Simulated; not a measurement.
# Structural relaxation of random alloy of the tetragonal HfO2 with Si on Hf sites line, x = 0.125 (96 atoms), part 2 of 4

Aim: bring random alloy of the tetragonal HfO2 with Si on Hf sites line, x = 0.125 (96 atoms) to a nearby minimum of the energy and see what moves.

Kohn-Sham DFT, PBE, PAW (set soft_2), plane waves.

The cell: 28 Hf, 64 O and 4 Si. The host structure and its lattice constant were typed by rule, without a check against the phase diagram. The levels lack spin–orbit coupling.

So far. Step 2 (Single point at the start): The r.m.s. force component of 0.77 eV/Å sets the starting point.

### Step 3. Cell and atoms relaxed

The cell is relaxed with the atoms, since the starting lattice needn't suit this functional.

Input file input.yaml:

```yaml
crystal:
  lattice:
    - [10.06521, 0.0, 0.0]
    - [0.0, 10.06521, 0.0]
    - [0.0, 0.0, 10.36848]
  atoms:
    [... the 96 atom lines of step 2 ...]
kpoints:
  mp_grid: { grid: [2, 2, 2] }
hamiltonian:
  xc: pbe
scf:
  occupations: { method: fermi_dirac, width: 0.025 }
output:
  forces: true
relax:
  f_tol: 0.04
  max_steps: 150
  cell: {}
```

The run is started by

```bash
> dft run input.yaml --threads 5 --pin off --max-ram 76800MiB --backend cuda --events-out ev --progress --plain --runs-dir out
```

Numbers of over 12 decimals in the logs are rounded to 6 here.

Output:

```text
[...]
GPU FFT provider: cuFFT
GPU libraries: cuBLAS 13.8.2, cuFFT 12.4.0, cuSOLVER 12.3.4
Crystal: 96 atoms, lattice volume = 1050.415 Å³
Basis set: ecut = 420 eV, 20527 PW (Γ), exchange–correlation on 144×144×144 points (8 copies of the dense FFT grid, shifted against one another)
Bands: 677, of which v1, the nominal top of the filled ones, is band 564 counted from 1 (563 counted from 0)
Symmetry: 1 space group operations
[...]
k-points: 8
[...]
GPU buffer pool allocated for 373248 grid points (all kernels)
[...]
SCF iter   1: F=—  HF=-479198.300239 eV  |F-HF|=—  |Δ(HF+E_count)|=         —  Δρ=5.25e-3  dr2=4.24e-1  ethr=1.77e-3  ⟨swp⟩=5.2  Hψ=16407  notcnv=0  defer=520
[...]
SCF iter  10: F=-479198.229015 eV  HF=-479198.229015 eV  |F-HF|=3.36e-8  |Δ(HF+E_count)|=   8.71e-8  Δρ=3.10e-6  dr2=8.55e-8  ethr=8.87e-12  ⟨swp⟩=4.9  Hψ=20006  notcnv=0
SCF 1 converged in 10 iterations: F = -479198.229015 eV  dr2 = 8.55e-8
[...]
relax step   1: F+E_penalty+E_count = -479198.22901462 eV  Δ(F+E_penalty+E_count) = +0.000e0 eV  max|allowed force component| = 2.606e0 eV/Å  Δτ_max = 0.0000 Å  P = +2.381 GPa  Ω = 1050.415 Å³  (10 SCF iters, dr2 threshold 1.00e-7 eV, accepted)
[... from here on, the SCF cycles and remarks between the steps are left out ...]
relax step   2: F+E_penalty+E_count = -479203.35094854 eV  Δ(F+E_penalty+E_count) = -5.122e0 eV  max|allowed force component| = 1.490e0 eV/Å  Δτ_max = 0.1922 Å  P = -3.417 GPa  Ω = 1067.917 Å³  energy of the carried Pulay correction = -8.582e-2 eV  (8 SCF iters, dr2 threshold 9.60e-6 eV, accepted)
relax step   3: F+E_penalty+E_count = -479207.91639127 eV  Δ(F+E_penalty+E_count) = -4.565e0 eV  max|allowed force component| = 1.407e0 eV/Å  Δτ_max = 0.2000 Å  P = -2.402 GPa  Ω = 1069.656 Å³  energy of the carried Pulay correction = -9.427e-2 eV  (8 SCF iters, dr2 threshold 9.60e-6 eV, accepted)
relax step   4: F+E_penalty+E_count = -479210.55202171 eV  Δ(F+E_penalty+E_count) = -2.636e0 eV  max|allowed force component| = 4.956e-1 eV/Å  Δτ_max = 0.2000 Å  P = +0.286 GPa  Ω = 1067.074 Å³  energy of the carried Pulay correction = -8.172e-2 eV  (8 SCF iters, dr2 threshold 9.60e-6 eV, accepted)
relax step   5: F+E_penalty+E_count = -479211.41698321 eV  Δ(F+E_penalty+E_count) = -8.650e-1 eV  max|allowed force component| = 6.861e-1 eV/Å  Δτ_max = 0.2000 Å  P = +0.514 GPa  Ω = 1073.955 Å³  energy of the carried Pulay correction = -1.151e-1 eV  (8 SCF iters, dr2 threshold 9.60e-6 eV, accepted)
relax step   6: F+E_penalty+E_count = -479211.75810479 eV  Δ(F+E_penalty+E_count) = -3.411e-1 eV  max|allowed force component| = 6.447e-1 eV/Å  Δτ_max = 0.2000 Å  P = -0.059 GPa  Ω = 1077.600 Å³  energy of the carried Pulay correction = -1.327e-1 eV  (8 SCF iters, dr2 threshold 9.60e-6 eV, accepted)
relax step   7: F+E_penalty+E_count = -479212.25292217 eV  Δ(F+E_penalty+E_count) = -4.948e-1 eV  max|allowed force component| = 7.495e-1 eV/Å  Δτ_max = 0.2000 Å  P = -0.076 GPa  Ω = 1079.336 Å³  energy of the carried Pulay correction = -1.411e-1 eV  (8 SCF iters, dr2 threshold 9.60e-6 eV, accepted)
relax step   8: F+E_penalty+E_count = -479212.63503825 eV  Δ(F+E_penalty+E_count) = -3.821e-1 eV  max|allowed force component| = 4.200e-1 eV/Å  Δτ_max = 0.1957 Å  P = -0.172 GPa  Ω = 1080.782 Å³  energy of the carried Pulay correction = -1.480e-1 eV  (8 SCF iters, dr2 threshold 9.60e-6 eV, accepted)
relax step   9: F+E_penalty+E_count = -479212.88958105 eV  Δ(F+E_penalty+E_count) = -2.545e-1 eV  max|allowed force component| = 4.912e-1 eV/Å  Δτ_max = 0.1059 Å  P = +0.039 GPa  Ω = 1081.973 Å³  energy of the carried Pulay correction = -1.537e-1 eV  (7 SCF iters, dr2 threshold 9.60e-6 eV, accepted)
relax step  10: F+E_penalty+E_count = -479213.13202680 eV  Δ(F+E_penalty+E_count) = -2.424e-1 eV  max|allowed force component| = 2.637e-1 eV/Å  Δτ_max = 0.2000 Å  P = +0.006 GPa  Ω = 1085.922 Å³  energy of the carried Pulay correction = -1.726e-1 eV  (8 SCF iters, dr2 threshold 9.60e-6 eV, accepted)
relax step  11: F+E_penalty+E_count = -479213.30377672 eV  Δ(F+E_penalty+E_count) = -1.717e-1 eV  max|allowed force component| = 2.051e-1 eV/Å  Δτ_max = 0.2000 Å  P = +0.094 GPa  Ω = 1088.374 Å³  energy of the carried Pulay correction = -1.843e-1 eV  (8 SCF iters, dr2 threshold 4.35e-6 eV, accepted)
relax step  12: F+E_penalty+E_count = -479213.19994326 eV  Δ(F+E_penalty+E_count) = +1.038e-1 eV  max|allowed force component| = 4.705e-1 eV/Å  Δτ_max = 0.1968 Å  P = -0.077 GPa  Ω = 1092.313 Å³  energy of the carried Pulay correction = -2.031e-1 eV  (9 SCF iters, dr2 threshold 2.63e-6 eV, rejected (line search))
relax step  13: F+E_penalty+E_count = -479213.38455112 eV  Δ(F+E_penalty+E_count) = -8.077e-2 eV  max|allowed force component| = 1.366e-1 eV/Å  Δτ_max = 0.0984 Å  P = +0.034 GPa  Ω = 1090.291 Å³  energy of the carried Pulay correction = -1.935e-1 eV  (13 SCF iters, accepted)
[...]
relax step  24: F+E_penalty+E_count = -479214.78330936 eV  Δ(F+E_penalty+E_count) = -4.136e-2 eV  max|allowed force component| = 2.419e-1 eV/Å  Δτ_max = 0.1500 Å  P = -0.031 GPa  Ω = 1112.748 Å³  energy of the carried Pulay correction = -4.784e-2 eV  (8 SCF iters, dr2 threshold 8.75e-7 eV, accepted)
relax step  25: F+E_penalty+E_count = -479214.83165243 eV  Δ(F+E_penalty+E_count) = -4.834e-2 eV  max|allowed force component| = 6.204e-1 eV/Å  Δτ_max = 0.1969 Å  P = -0.011 GPa  Ω = 1114.685 Å³  energy of the carried Pulay correction = -5.723e-2 eV  (8 SCF iters, dr2 threshold 3.66e-6 eV, accepted)
relax step  26: F+E_penalty+E_count = -479214.89460440 eV  Δ(F+E_penalty+E_count) = -6.295e-2 eV  max|allowed force component| = 8.928e-1 eV/Å  Δτ_max = 0.1988 Å  P = -0.311 GPa  Ω = 1117.022 Å³  energy of the carried Pulay correction = -6.921e-2 eV  (7 SCF iters, dr2 threshold 9.60e-6 eV, accepted)
relax step  27: F+E_penalty+E_count = -479215.05328153 eV  Δ(F+E_penalty+E_count) = -1.587e-1 eV  max|allowed force component| = 1.847e-1 eV/Å  Δτ_max = 0.2000 Å  P = +0.044 GPa  Ω = 1112.892 Å³  energy of the carried Pulay correction = -4.799e-2 eV  (7 SCF iters, dr2 threshold 9.60e-6 eV, accepted)
relax step  28: F+E_penalty+E_count = -479215.12238301 eV  Δ(F+E_penalty+E_count) = -6.910e-2 eV  max|allowed force component| = 3.330e-1 eV/Å  Δτ_max = 0.2000 Å  P = +0.151 GPa  Ω = 1112.403 Å³  energy of the carried Pulay correction = -4.549e-2 eV  (8 SCF iters, dr2 threshold 2.13e-6 eV, accepted)
relax step  29: F+E_penalty+E_count = -479215.15945362 eV  Δ(F+E_penalty+E_count) = -3.707e-2 eV  max|allowed force component| = 3.505e-1 eV/Å  Δτ_max = 0.2000 Å  P = -0.092 GPa  Ω = 1111.962 Å³  energy of the carried Pulay correction = -4.326e-2 eV  (7 SCF iters, dr2 threshold 6.93e-6 eV, accepted)
relax step  30: F+E_penalty+E_count = -479215.19179660 eV  Δ(F+E_penalty+E_count) = -3.234e-2 eV  max|allowed force component| = 3.801e-1 eV/Å  Δτ_max = 0.1471 Å  P = +0.177 GPa  Ω = 1111.457 Å³  energy of the carried Pulay correction = -4.062e-2 eV  (7 SCF iters, dr2 threshold 7.68e-6 eV, accepted)
relax step  31: F+E_penalty+E_count = -479215.22217233 eV  Δ(F+E_penalty+E_count) = -3.038e-2 eV  max|allowed force component| = 5.868e-2 eV/Å  Δτ_max = 0.0505 Å  P = +0.013 GPa  Ω = 1112.444 Å³  energy of the carried Pulay correction = -4.570e-2 eV  (6 SCF iters, dr2 threshold 9.03e-6 eV, accepted)
relax step  32: F+E_penalty+E_count = -479215.22317797 eV  Δ(F+E_penalty+E_count) = -1.006e-3 eV  max|allowed force component| = 1.406e-2 eV/Å  Δτ_max = 0.0068 Å  P = -0.007 GPa  Ω = 1112.522 Å³  energy of the carried Pulay correction = -4.611e-2 eV  (6 SCF iters, dr2 threshold 2.15e-7 eV, accepted)
relax step  33: F+E_penalty+E_count = -479215.30580221 eV  Δ(F+E_penalty+E_count) = -8.262e-2 eV  max|allowed force component| = 1.487e-2 eV/Å  Δτ_max = 0.0000 Å  P = +0.049 GPa  Ω = 1112.522 Å³  stress off target by 2.75e-1 GPa  SCF on the basis re-selected at this cell (its energy is not comparable with the rows above)  (7 SCF iters)
relax step  34: F+E_penalty+E_count = -479215.30387630 eV  Δ(F+E_penalty+E_count) = +1.926e-3 eV  max|allowed force component| = 1.712e-2 eV/Å  Δτ_max = 0.0094 Å  P = -0.032 GPa  Ω = 1113.587 Å³  energy of the carried Pulay correction = -4.814e-3 eV  (7 SCF iters, dr2 threshold 1.89e-7 eV, accepted)
relax step  35: F+E_penalty+E_count = -479215.30809357 eV  Δ(F+E_penalty+E_count) = -4.217e-3 eV  max|allowed force component| = 1.712e-2 eV/Å  Δτ_max = 0.0000 Å  P = -0.030 GPa  Ω = 1113.587 Å³  stress off target by 4.25e-2 GPa  SCF on the basis re-selected at this cell (its energy is not comparable with the rows above)  (6 SCF iters)
[...]
SCF converged after 6 iterations
Free energy (F): -479215.308094 eV
[...]
Internal energy: -479215.308094 eV  (E = F + TS)
E sigma→0 (E₀):  -479215.308094 eV
Fermi energy:    15.059377 eV
[...]
--- Forces (eV/Å), atoms counted from 1 ---
  atom   1  Hf    -0.00126665    -0.00393996     0.00165052
  atom   2  Hf     0.00016227     0.00668431     0.00525011
  atom   3  O      0.00154185    -0.00405993    -0.00044624
  atom   4  O     -0.00239391    -0.00580201     0.00142482
  atom   5  O     -0.00077242     0.00513304    -0.00043556
  atom   6  O      0.00507382     0.00322122    -0.00364818
  atom   7  Hf     0.00316360     0.00209780     0.00646437
  atom   8  Hf     0.00855080    -0.00171323    -0.00449363
  atom   9  O      0.00561006    -0.00172190    -0.00099658
  atom  10  O     -0.00244350    -0.00095420    -0.00093163
  atom  11  O     -0.00175149    -0.00160462    -0.00229272
  atom  12  O      0.00462078     0.00059423     0.00142305
  atom  13  Hf     0.00289721    -0.00206304    -0.00174270
  atom  14  Hf    -0.00299973     0.00984494     0.00016101
[...]
atom  95  O     -0.00415342    -0.00322666     0.00038841
  atom  96  O      0.00103440     0.00154440     0.00237542
  max |Σ_I F_I| component: 1.12e-5 eV/Å
--- Stress (GPa, compression-positive) ---
       -0.028780      -0.012110      -0.000810
       -0.012110      -0.025765      -0.005991
       -0.000810      -0.005992      -0.034948
  P = ⅓ Tr σ = -0.0298 GPa (-0.298 kbar)
--- Band table (eV; the first three rows and the last of 8) ---
[...]
--- Relaxed structure (32 steps of the walk, 30 accepted, 3 SCFs on fresh bases) ---
  F+E_penalty+E_count = -479215.30809357 eV   max|allowed force component| = 1.712e-2 eV/Å   (the final SCF, on the basis selected at the relaxed cell)
  cell:  # Å, volume = 1113.5870 Å³
    - [10.202353, -0.032100, -0.118250]
    - [-0.032100, 10.210125, -0.857177]
    - [-0.121813, -0.883004, 10.766084]
  atoms:
    - { symbol: Hf, position: [0.227101, 0.358778, 0.145301] }
    - { symbol: Hf, position: [0.265695, 0.131992, 0.356776] }
    - { symbol: O, position: [0.082579, 0.975565, 0.055949] }
    - { symbol: O, position: [0.143444, -0.034257, 0.304160] }
[...]
- { symbol: O, position: [0.615132, 0.729218, 0.740354] }
```

The job ended after 2.1 min (1 × NVIDIA H100 80GB HBM3 with 5 threads of AMD EPYC 7R13 (Zen 3), shared host; peak memory 1.6 GiB; 6.2 min of CPU time).

That memory is the host's; the program planned up to 18.3 GiB on the GPU.

The program notes that the band table was not solved further than the SCF left it.

Relaxation path (22 of 35):

| step | energy less that of the first step (eV) | largest force component (eV/Å) | pressure (GPa) | volume (Å³) |
| --- | --- | --- | --- | --- |
| 1 | 0.0000 | 2.6060 | 2.38 | 1050.41 |
| 3 | -9.6874 | 1.4072 | -2.40 | 1069.66 |
| 4 | -12.3230 | 0.4956 | 0.29 | 1067.07 |
| 6 | -13.5291 | 0.6447 | -0.06 | 1077.60 |
| 7 | -14.0239 | 0.7495 | -0.08 | 1079.34 |
| 9 | -14.6606 | 0.4912 | 0.04 | 1081.97 |
| 11 | -15.0748 | 0.2051 | 0.09 | 1088.37 |
| 12 | -14.9709 | 0.4705 | -0.08 | 1092.31 |
| 14 | -15.1903 | 0.2151 | 0.06 | 1091.89 |
| 16 | -15.3066 | 0.2969 | 0.08 | 1097.89 |
| 17 | -15.3403 | 0.4797 | -0.13 | 1101.54 |
| 19 | -15.5836 | 0.1831 | 0.10 | 1102.29 |
| 20 | -15.5464 | 0.7098 | -0.11 | 1103.70 |
| 22* | -16.3859 | 0.0323 | 0.99 | 1102.64 |
| 24 | -16.5543 | 0.2419 | -0.03 | 1112.75 |
| 25 | -16.6026 | 0.6204 | -0.01 | 1114.68 |
| 27 | -16.8243 | 0.1847 | 0.04 | 1112.89 |
| 29 | -16.9304 | 0.3505 | -0.09 | 1111.96 |
| 30 | -16.9628 | 0.3801 | 0.18 | 1111.46 |
| 32 | -16.9942 | 0.0141 | -0.01 | 1112.52 |
| 33* | -17.0768 | 0.0149 | 0.05 | 1112.52 |
| 35* | -17.0791 | 0.0171 | -0.03 | 1113.59 |

Relaxation steps marked * repeat the geometry before them on a plane-wave basis chosen anew for their cell, so energy and pressure can jump there. Other such steps can lie between the rows shown. Relaxation steps 12, 20 were tried and not accepted.

| cell as run | before | after | change |
| --- | --- | --- | --- |
| a (Å) | 10.065 | 10.203 | +1.4 % |
| b (Å) | 10.065 | 10.246 | +1.8 % |
| c (Å) | 10.368 | 10.803 | +4.2 % |
| α (°) | 90.00 | 99.48 | +10.5 % |
| β (°) | 90.00 | 91.29 | +1.4 % |
| γ (°) | 90.00 | 90.30 | +0.3 % |
| volume (Å³/atom) | 10.94 | 11.60 | +6.0 % |

The atoms that moved most (Å, as changes of fractional coordinates times the final cell):

| atom | dx | dy | dz | length |
| --- | --- | --- | --- | --- |
| O65 | -0.010 | 0.694 | -0.580 | 0.904 |
| O41 | 0.506 | 0.217 | -0.614 | 0.825 |
| O88 | 0.321 | -0.488 | 0.499 | 0.769 |
| O42 | -0.330 | 0.384 | -0.537 | 0.739 |
| O40 | 0.384 | -0.379 | 0.490 | 0.728 |
| O78 | -0.153 | 0.496 | -0.470 | 0.701 |
| O22 | 0.618 | 0.240 | 0.182 | 0.688 |
| O94 | -0.340 | 0.474 | 0.355 | 0.683 |

The relaxation changed the energy by -178 meV/atom, and atoms moved by 0.48 Å r.m.s., 0.90 Å at most.

### Step 4. Local order after relaxation

Bonds before and after, by the cutoffs listed below:

| pair | bonds before | bonds after | mean before (Å) | mean after (Å) | spread before (Å) | spread after (Å) |
| --- | --- | --- | --- | --- | --- | --- |
| O-Hf | 224 | 192 | 2.212 | 2.164 | 0.153 | 0.129 |
| O-Si | 16 | 21 | 2.062 | 1.811 | 0.024 | 0.061 |

Density 9.15 g/cm³, 11.60 Å³ an atom.

g(r), total and by pair (bins of 0.2 Å):

| r (Å) | total | O-O | O-Hf | O-Si | Hf-Hf | Hf-Si | Si-Si |
| --- | --- | --- | --- | --- | --- | --- | --- |
| 1.70 | 0.31 | 0.00 | 0.00 | 5.60 | 0.00 | 0.00 | 0.00 |
| 1.90 | 0.41 | 0.00 | 0.25 | 5.53 | 0.00 | 0.00 | 0.00 |
| 2.10 | 2.80 | 0.00 | 7.22 | 0.00 | 0.00 | 0.00 | 0.00 |
| 2.30 | 1.03 | 0.24 | 2.37 | 0.00 | 0.00 | 0.00 | 0.00 |
| 2.50 | 0.79 | 1.44 | 0.33 | 0.26 | 0.00 | 0.00 | 0.00 |
| 2.70 | 1.35 | 2.91 | 0.07 | 0.47 | 0.00 | 0.00 | 0.00 |
| 2.90 | 1.08 | 2.32 | 0.09 | 0.21 | 0.00 | 0.00 | 0.00 |
| 3.10 | 0.54 | 1.02 | 0.03 | 0.73 | 0.00 | 1.59 | 0.00 |
| 3.30 | 0.53 | 0.55 | 0.14 | 0.00 | 2.03 | 1.88 | 4.86 |
| 3.50 | 1.29 | 1.11 | 0.59 | 0.85 | 5.02 | 3.82 | 0.00 |
| 3.70 | 0.68 | 0.39 | 0.73 | 0.90 | 1.18 | 2.87 | 0.00 |
| 3.90 | 1.33 | 0.88 | 1.79 | 0.45 | 2.31 | 1.07 | 0.00 |
| 4.10 | 1.21 | 1.10 | 1.27 | 2.29 | 0.87 | 0.93 | 0.00 |
| 4.30 | 1.16 | 0.91 | 1.58 | 1.88 | 0.18 | 0.65 | 0.00 |
| 4.50 | 1.09 | 0.81 | 1.51 | 1.62 | 0.45 | 0.59 | 0.00 |
| 4.70 | 0.91 | 0.52 | 1.59 | 1.02 | 0.11 | 0.00 | 0.00 |
| 4.90 | 0.90 | 0.91 | 1.04 | 0.72 | 0.37 | 0.83 | 0.00 |
| 5.10 | 0.84 | 1.18 | 0.40 | 0.53 | 1.25 | 1.21 | 0.00 |
| 5.30 | 1.01 | 1.40 | 0.60 | 1.09 | 0.89 | 0.56 | 3.94 |
| 5.50 | 1.20 | 1.52 | 0.98 | 1.03 | 0.76 | 1.05 | 1.88 |
| 5.70 | 0.83 | 0.84 | 0.84 | 0.59 | 0.90 | 0.73 | 1.69 |
| 5.90 | 0.94 | 0.88 | 0.85 | 1.04 | 1.54 | 1.14 | 1.60 |
| 6.10 | 0.90 | 1.07 | 0.77 | 0.56 | 0.88 | 0.76 | 1.46 |
| 6.30 | 1.10 | 1.27 | 0.95 | 0.96 | 1.02 | 1.10 | 1.41 |
| 6.50 | 1.10 | 0.81 | 1.21 | 1.23 | 2.01 | 1.31 | 1.28 |
| 6.70 | 1.01 | 0.80 | 1.21 | 1.32 | 0.88 | 1.42 | 0.00 |
| 6.90 | 0.90 | 0.78 | 1.06 | 1.19 | 0.76 | 0.57 | 1.17 |
| 7.10 | 0.88 | 0.83 | 0.91 | 0.96 | 0.89 | 1.17 | 0.00 |

Bonds by pair of elements; cutoffs follow the first minimum of g(r), held within bounds set by covalent radii, and pairs that aren't listed don't count as bonded:

| pair A-B | cutoff (Å) | bonds | mean length (Å) | spread (Å) | shortest (Å) | B about A | A about B |
| --- | --- | --- | --- | --- | --- | --- | --- |
| O-Hf | 2.82 | 192 | 2.16 | 0.129 | 1.98 | 3 | 6.86 |
| O-Si | 2.16 | 21 | 1.81 | 0.061 | 1.72 | 0.328 | 5.25 |

How many atoms have how many bonded neighbours:

| element | mean | 3 | 4 | 5 | 6 | 7 |
| --- | --- | --- | --- | --- | --- | --- |
| Hf | 6.86 | 0 | 0 | 0 | 4 | 24 |
| O | 3.33 | 43 | 21 | 0 | 0 | 0 |
| Si | 5.25 | 0 | 0 | 3 | 1 | 0 |

Bond angles, per cent of each kind in bins of 5°:

| angle (°) | O-Hf-O | Hf-O-Hf | O-Si-O | Hf-O-Si |
| --- | --- | --- | --- | --- |
| 60–65 | 0.5 | 0.0 | 0.0 | 0.0 |
| 65–70 | 2.7 | 0.0 | 0.0 | 0.0 |
| 70–75 | 18.1 | 0.0 | 0.0 | 0.0 |
| 75–80 | 12.4 | 0.0 | 4.4 | 0.0 |
| 80–85 | 9.8 | 0.5 | 15.6 | 0.0 |
| 85–90 | 9.0 | 0.5 | 6.7 | 0.0 |
| 90–95 | 4.1 | 4.3 | 17.8 | 0.0 |
| 95–100 | 1.1 | 8.1 | 17.8 | 7.0 |
| 100–105 | 1.9 | 22.3 | 11.1 | 16.3 |
| 105–110 | 2.7 | 22.7 | 6.7 | 7.0 |
| 110–115 | 4.8 | 16.1 | 0.0 | 9.3 |
| 115–120 | 4.4 | 3.3 | 0.0 | 4.7 |
| 120–125 | 3.2 | 0.5 | 0.0 | 14.0 |
| 125–130 | 2.5 | 4.3 | 0.0 | 23.3 |
| 130–135 | 2.5 | 5.7 | 0.0 | 9.3 |
| 135–140 | 3.9 | 4.3 | 0.0 | 0.0 |
| 140–145 | 5.9 | 7.6 | 0.0 | 0.0 |
| 145–150 | 2.3 | 0.0 | 0.0 | 4.7 |
| 150–155 | 2.1 | 0.0 | 11.1 | 4.7 |
| 155–160 | 2.5 | 0.0 | 2.2 | 0.0 |
| 160–165 | 0.7 | 0.0 | 2.2 | 0.0 |
| 165–170 | 2.7 | 0.0 | 2.2 | 0.0 |
| 170–175 | 0.4 | 0.0 | 2.2 | 0.0 |

Bond angles (no mean is given where the spread exceeds 20°):

| angle | count | mean (°) | spread (°) |
| --- | --- | --- | --- |
| O-Hf-O | 564 | - | - |
| Hf-O-Hf | 211 | 112 | 14 |
| O-Si-O | 45 | - | - |
| Hf-O-Si | 43 | 120 | 14.7 |
| Si-O-Si | 1 | 126 | 0 |

Bond length by coordination (bonds to H left out):

| element | coordination | atoms | mean bond length (Å) |
| --- | --- | --- | --- |
| Hf | 6 | 4 | 2.12 |
| Hf | 7 | 24 | 2.17 |
| O | 3 | 43 | 2.07 |
| O | 4 | 21 | 2.23 |
| Si | 5 | 3 | 1.79 |
| Si | 6 | 1 | 1.86 |

Counting bonds as in the table, 86 % of Hf atoms have 7, 67 % of O atoms have 3 and 75 % of Si atoms have 5 bonded neighbours.

(Continued in part 3 of 4.)

[Logs are printed without paths, hosts, clocks, repeated set-up lines and the standing remarks that a program may print on its own settings, such as how far it seeks lower states.]

[Hosts, paths, dates, database ids (printed as entryN), source tags and the programs' standing remarks are cut or masked in the printed files.]
